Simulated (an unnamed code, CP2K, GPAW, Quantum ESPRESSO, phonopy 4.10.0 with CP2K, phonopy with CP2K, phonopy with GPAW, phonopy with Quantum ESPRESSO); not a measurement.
# Al3W (Pm-3m): modes at Γ in several programs, part 3 of 3

Aim: the zone-centre modes of Al3W (Pm-3m) from the forces on displaced atoms, in more than one program.

unnamed code; DFT PBE, scalar-relativistic, plane waves, PAW (first level; the others are named where they enter).

So far, highest optical zone-centre mode (no LO-TO term) (cm⁻¹): step 5 (reference phonons by linear response, PBE) 340; step 8 (from forces to phonons, Quantum ESPRESSO PBE (own cell)) 342; step 11 (from forces to phonons, GPAW PBE) 342.

The structure was built from a prototype and need not be the compound's stable phase.

## 14. From forces to phonons, CP2K PBE DZVP-MOLOPT-SR-GTH

Level of this step: DFT PBE, Gaussian and plane waves, DZVP-MOLOPT-SR-GTH basis, GTH pseudopotentials (phonopy 4.10.0 with CP2K).

Input file phonons.py:

```python
import numpy as np
import phonopy

ph = phonopy.load('phonopy_disp.yaml', produce_fc=False, is_nac=False)
f = np.load('forces.npy')
ph.forces = f - f.mean(axis=1, keepdims=True)
ph.produce_force_constants()
ph.symmetrize_force_constants()
ph.run_qpoints([[0, 0, 0]])
print('THz', np.round(ph.qpoints.frequencies[0], 3))
ph.set_irreps([0, 0, 0], degeneracy_tolerance=0.05)
ph.show_irreps()
```

Run with:

```
$ python phonons.py
```

Output:

```text
THz [-0.    -0.     0.     5.356  5.356  5.356  7.84   7.84   7.84   9.992
  9.992  9.992]

-------------------------------
  Irreducible representations
-------------------------------
q-point: [0. 0. 0.]
Point group: m-3m
Point group at q-point: m-3m

Original rotation matrices:

     1         2         3         4         5         6
 --------  --------  --------  --------  --------  --------
  1  0  0  -1  0  0   0 -1  0   0  1  0  -1  0  0   1  0  0
  0  1  0   0 -1  0   1  0  0  -1  0  0   0 -1  0   0  1  0
  0  0  1   0  0 -1   0  0  1   0  0 -1   0  0  1   0  0 -1

     7         8         9        10        11        12
 --------  --------  --------  --------  --------  --------
[...]
13        14        15        16        17        18
 --------  --------  --------  --------  --------  --------
[...]
37        38        39        40        41        42
[...]
43        44        45        46        47        48
[...]
Transformation matrix:

 1.000  0.000  0.000
 0.000  1.000  0.000
 0.000  0.000  1.000
[...]
C4^2       sgh       C2        sgd       C3        S6
[...]
C2        sgd       C3        S6        C4        S4
[...]
C3        S6        C2        sgd       C3        S6
[...]
C4        S4        C3        S6        C4        S4
[...]
C3        S6        C2        sgd       C3        S6
 --------  --------  --------  --------  --------  --------
[...]
C2        sgd       C3        S6        C4        S4
 --------  --------  --------  --------  --------  --------
[...]
0  0 -1   0  0  1   0  0 -1   0  0  1   0  0 -1   0  0  1
  0 -1  0   0  1  0  -1  0  0   1  0  0   0  1  0   0 -1  0

Character table:

  1 (   0.000): T1u
    ( 3,   0.0) ( 3, 180.0) ( 1,   0.0) ( 1, 180.0) ( 1, 180.0) ( 1,   0.0)
    ( 1,   0.0) ( 1, 180.0) ( 1, 180.0) ( 1,   0.0) ( 1, 180.0) ( 1,   0.0)
    ( 1, 180.0) ( 1,   0.0) ( 1, 180.0) ( 1,   0.0) ( 0,   0.0) ( 0,   0.0)
[...]
4 (   5.356): T1u
[...]
7 (   7.840): T2u
[...]
10 (   9.992): T1u
[...]
( 0,   0.0) ( 0,   0.0) ( 1, 180.0) ( 1,   0.0) ( 0,   0.0) ( 0,   0.0)
    ( 1, 180.0) ( 1,   0.0) ( 0,   0.0) ( 0,   0.0) ( 1,   0.0) ( 1, 180.0)
```

Numbers from this step:

```yaml
highest_optical_zone_centre_mode_no_lo_to_term: 333.3 cm⁻¹
lowest_optical_zone_centre_mode: 178.7 cm⁻¹
```

No LO-TO term; unit eigenvectors of the mass-weighted matrix. Modes at Γ, with each element's share of the kinetic energy:

| mode | frequency (cm⁻¹) | symmetry | W % | Al % |
| --- | --- | --- | --- | --- |
| 1 | 0.0 | T1u | 69 | 31 |
| 2 | 0.0 | T1u | 69 | 31 |
| 3 | 0.0 | T1u | 69 | 31 |
| 4 | 178.7 | T1u | 29 | 71 |
| 5 | 178.7 | T1u | 29 | 71 |
| 6 | 178.7 | T1u | 29 | 71 |
| 7 | 261.5 | T2u | 0 | 100 |
| 8 | 261.5 | T2u | 0 | 100 |
| 9 | 261.5 | T2u | 0 | 100 |
| 10 | 333.3 | T1u | 2 | 98 |
| 11 | 333.3 | T1u | 2 | 98 |
| 12 | 333.3 | T1u | 2 | 98 |

The highest optical mode goes from 340 cm⁻¹ in the first level to 333 cm⁻¹ in the same cell.

## 15. Side by side: unnamed-code PBE and CP2K PBE DZVP-MOLOPT-SR-GTH 400

Worked out from the results:

* root-mean-square difference: 5.34 cm⁻¹
* largest difference: 6.8 cm⁻¹

Optical modes, paired by symmetry label. Frequencies side by side, by row:

| q (reciprocal lattice) | mode | unnamed-code PBE (cm⁻¹) | CP2K PBE DZVP-MOLOPT-SR-GTH 400 (cm⁻¹) |
| --- | --- | --- | --- |
| 0 0 0 | 4 | 181.3 | 178.7 |
| 0 0 0 | 5 | 181.3 | 178.7 |
| 0 0 0 | 6 | 181.3 | 178.7 |
| 0 0 0 | 7 | 267.2 | 261.5 |
| 0 0 0 | 8 | 267.2 | 261.5 |
| 0 0 0 | 9 | 267.2 | 261.5 |
| 0 0 0 | 10 | 340.1 | 333.3 |
| 0 0 0 | 11 | 340.1 | 333.3 |
| 0 0 0 | 12 | 340.1 | 333.3 |

The largest difference on the solved modes is 6.8 cm⁻¹, 2.0 % of the first level's highest frequency, on a mode that goes from 340 to 333 cm⁻¹.

## 16. All levels side by side

Results are set side by side.

Optical modes at the zone centre, no LO-TO term. Levels:

| level | volume (Å³/atom) | highest (cm⁻¹) | median (cm⁻¹) | lowest optical (cm⁻¹) | imaginary modes | CPU time (s) |
| --- | --- | --- | --- | --- | --- | --- |
| unnamed-code PBE | 15.31 | 340.1 | 267.2 | 181.3 | 0 | 89.4 |
| Quantum ESPRESSO PBE JTH PAW 40 (own cell) | 15.3 | 341.5 | 268.8 | 182.4 | 0 | – |
| GPAW PBE 600 | 15.31 | 342.1 | 268.3 | 182.4 | 0 | – |
| CP2K PBE DZVP-MOLOPT-SR-GTH 400 | 15.31 | 333.3 | 261.5 | 178.7 | 0 | – |

The highest mode spans 333.3 to 342.1 cm⁻¹ over the rows.

## 17. Summary of results

| Quantity | Value |
| --- | --- |
| space group after relaxation | Pm-3m |
| volume per atom | 15.3 Å³ |
| highest and lowest optical mode, unnamed-code PBE | 340 and 181 cm⁻¹ |
| highest and lowest optical mode, Quantum ESPRESSO PBE JTH PAW 40 (own cell) | 342 and 182 cm⁻¹ |
| highest and lowest optical mode, GPAW PBE 600 | 342 and 182 cm⁻¹ |
| highest and lowest optical mode, CP2K PBE DZVP-MOLOPT-SR-GTH 400 | 333 and 179 cm⁻¹ |
| highest optical zone-centre mode (no LO-TO term) (first level) | 340.1 cm⁻¹ |

With unnamed-code PBE the optical modes of Al3W at the zone centre run from 181 to 340 cm⁻¹, so it is stable at Γ. In the first level's cell, GPAW PBE 600 misses unnamed-code PBE by 0.43 %, and CP2K PBE DZVP-MOLOPT-SR-GTH 400, the farthest, misses it by 1.6 % of its highest frequency (root mean square). Each in its own relaxed cell, Quantum ESPRESSO PBE JTH PAW 40 misses unnamed-code PBE by 0.40 % of its highest frequency (root mean square). Of the further levels Quantum ESPRESSO PBE JTH PAW 40 (own cell) and GPAW PBE 600 stand closest, 0.13 % apart by the same measure, nearer to each other than either is to the first; both take finite shifts, while the first is linear response. Where modes are paired by rank, a crossing of modes can hide larger changes than these shares show. No row of the table has an imaginary mode at the zone centre; other wavevectors were not solved. These are harmonic frequencies at zero temperature: anharmonic shifts and linewidths and thermal expansion are left out. Spin-orbit coupling is left out, which can matter for the heavy elements here. In a metal the frequencies hang on the k mesh and the smearing, most of all near Kohn anomalies. The runs are without spin polarisation, although the cell has an odd electron count or an open d or f shell, so a magnetic state was not tested. The structure is a hypothetical one, built on a prototype. The electrons are smeared by 0.0999611 and 0.1 eV in the forces, which acts like an electron temperature; in a metal or semimetal, modes can move by several per cent with it and with the k mesh.

Measured cost of this study's runs, whether or not they are used above (PBE, Al3W, 4 atoms), on shared hosts:

| program | run | k-mesh | cutoff | basis | supercell | hardware | runs | wall time |
| --- | --- | --- | --- | --- | --- | --- | --- | --- |
| unnamed code | SCF | 4×4×4 | 420 eV | – | – | 2 threads of Arm Neoverse V1 | 1 | 0.6 s |
| unnamed code | cell relaxation | 10×10×10 | 420 eV | – | – | 2 threads of Arm Neoverse V1 | 2 | 8.4 to 11 s each |
| unnamed code | DFPT phonons | 10×10×10 | 420 eV | – | – | 2 threads of Arm Neoverse V1 | 1 | 45 s |

[Host names and launcher messages were left out of these logs when they were recorded.]

[Logs are printed without paths, hosts, clocks, repeated set-up lines and the standing remarks that a program may print on its own settings, such as how far it seeks lower states.]

[Hosts, paths, dates, database ids (printed as entryN), source tags and the programs' standing remarks are cut or masked in the printed files.]

[This study's Quantum ESPRESSO runs used version 7.5.]
